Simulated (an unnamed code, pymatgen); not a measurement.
## What cell gives these lines?

A single-phase powder gives the lines below with Cu Kα (mean) X-rays, λ = 1.54184 Å. Its formula is TiGa4. Its calculated density is 5.26 g/cm³.

Simulated with pymatgen: kinematic powder X-ray diffraction, neutral independent atoms without anomalous dispersion, Lorentz-polarisation factor of an unpolarised beam without monochromator; no thermal factor. Listed are lines of intensity 0.1 or more between 0° and 120°.

2θ in degrees (relative intensity): 21.271 (14), 30.260 (71), 37.286 (5.9), 43.324 (100), 48.749 (2.5), 53.755 (18), 58.459 (2.8), 62.936 (16), 67.241 (1.3), 71.414 (23), 75.487 (0.6), 79.487 (31), 83.434 (1.4), 91.256 (0.7), 95.166 (10), 99.101 (0.7), 103.079 (13), 107.123 (0.9), 111.257 (18), 115.511 (0.6), 119.921 (10)

Find the lattice, the cell and the symmetry.

Take 1/d² = (2 sin θ/λ)² for each line. The values are whole multiples N of one number, 0.028658 Å⁻², so the metric is cubic with N = h² + k² + l².

| 2θ (°) | 1/d² (Å⁻²) | N | hkl | a = d√N (Å) |
| --- | --- | --- | --- | --- |
| 21.271 | 0.05731 | 2 | 110 | 5.9073 |
| 30.260 | 0.11463 | 4 | 200 | 5.9072 |
| 37.286 | 0.17194 | 6 | 211 | 5.9072 |
| 43.324 | 0.22927 | 8 | 220 | 5.9071 |
| 48.749 | 0.28658 | 10 | 310 | 5.9071 |
| 53.755 | 0.34389 | 12 | 222 | 5.9072 |
| 58.459 | 0.40121 | 14 | 321 | 5.9072 |
| 62.936 | 0.45852 | 16 | 400 | 5.9072 |
| 67.241 | 0.51584 | 18 | 411, 330 | 5.9072 |
| 71.414 | 0.57316 | 20 | 420 | 5.9072 |
| 75.487 | 0.63047 | 22 | 332 | 5.9072 |
| 79.487 | 0.68780 | 24 | 422 | 5.9071 |
| 83.434 | 0.74510 | 26 | 431, 510 | 5.9072 |
| 91.256 | 0.85974 | 30 | 521 | 5.9071 |
| 95.166 | 0.91705 | 32 | 440 | 5.9071 |
| 99.101 | 0.97437 | 34 | 530, 433 | 5.9071 |
| 103.079 | 1.03168 | 36 | 442, 600 | 5.9072 |
| 107.123 | 1.08900 | 38 | 532, 611 | 5.9071 |
| 111.257 | 1.14632 | 40 | 620 | 5.9071 |
| 115.511 | 1.20364 | 42 | 541 | 5.9071 |
| 119.921 | 1.26095 | 44 | 622 | 5.9072 |

All N are even. Halving them would give 7, 15, 23, 28 or 31, which no three squares sum to, so the factor stands.

Cell: a = 5.9071 Å; volume 206.1 Å³.

All indices obey h+k+l=2n, so the lattice is body-centred (I). The space group sets no further condition on zones or rows. Absences alone leave I23, I2_13, Im-3, I432, I-43m and Im-3m; intensities must choose among them.

Z = ρV/(1.6605 M) = 5.26 × 206.1/(1.6605 × 326.76) = 2.00, so Z = 2.

The structure behind the pattern is TiGa4 in Im-3m (no. 229):

```csv
site,atom,x,y,z
8c,Ga,1/4,1/4,1/4
2a,Ti,0,0,0
```

The structure is made up (other elements in a known structure type) and was relaxed with DFT (PBEsol) in that symmetry; it need not be stable.

Measured cost of the runs behind these results (TiGa4), all on 4 threads of Arm Neoverse V2, shared host:

| program | run | level | atoms | k-mesh | cutoff | wall time |
| --- | --- | --- | --- | --- | --- | --- |
| pymatgen | X-ray powder pattern | – | – | – | – | 1.6 s |
| unnamed code | cell relaxation | PBEsol | 5 | 7×7×7 | 420 eV | 6.4 s |

[Logs are printed without paths, hosts, clocks, repeated set-up lines and the standing remarks that a program may print on its own settings, such as how far it seeks lower states.]

[A formula made up here can match a known compound.]
